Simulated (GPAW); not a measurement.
Records of electronic-structure calculations.

```xyz
3
Lattice="4.454 0.000 0.000 -2.227 3.858 0.000 0.000 0.000 16.799" Properties=species:S:1:pos:R:3 subject="Work function of 1T-SrCl2 monolayer at several levels" method="GPAW, PAW setups; slab in vacuum (and 2 further levels or steps)" program="GPAW 26.7.0" settings_of_one_run="mode pw, cutoff 400 eV, PBE, k mesh (9, 9), fermi-dirac smearing, smearing width 0.05 eV, nbands 160, dipole on, probe 4.8 Å, vac 7 Å" cost="9 runs, 11 min in all on 1 thread of Arm Neoverse V1, shared host (the runs of this entry)" notes="Work functions of a gapped slab move with the place of the Fermi level in the gap; over the runs without a planted fault the highest filled level on the mesh lies 7.89 (revPBE) to 8.34 eV (vdW-DF2) under the upper vacuum level. The layer’s cell and atoms come from the relaxation; spin-orbit coupling and temperature are left out." work_function_both_faces_fermi_level_placed_in_the_gap_by_the_smearing="5.42 eV" ionisation_energy_from_the_upper_face_highest_filled_level_on_the_mesh="7.96 eV" electron_affinity_from_the_upper_face_lowest_empty_kohn_sham_level_on_the_mesh="2.20 eV" dipole_along_the_normal="-2.1e-4 e Å"
Cl    2.227    1.286    7.000
Sr    0.000    0.000    8.400
Cl    0.000    2.572    9.799
```

[Logs are printed without paths, hosts, clocks, repeated set-up lines and the standing remarks that a program may print on its own settings, such as how far it seeks lower states.]

[Hosts, paths, dates, database ids (printed as entryN), source tags and the programs' standing remarks are cut or masked in the printed files.]
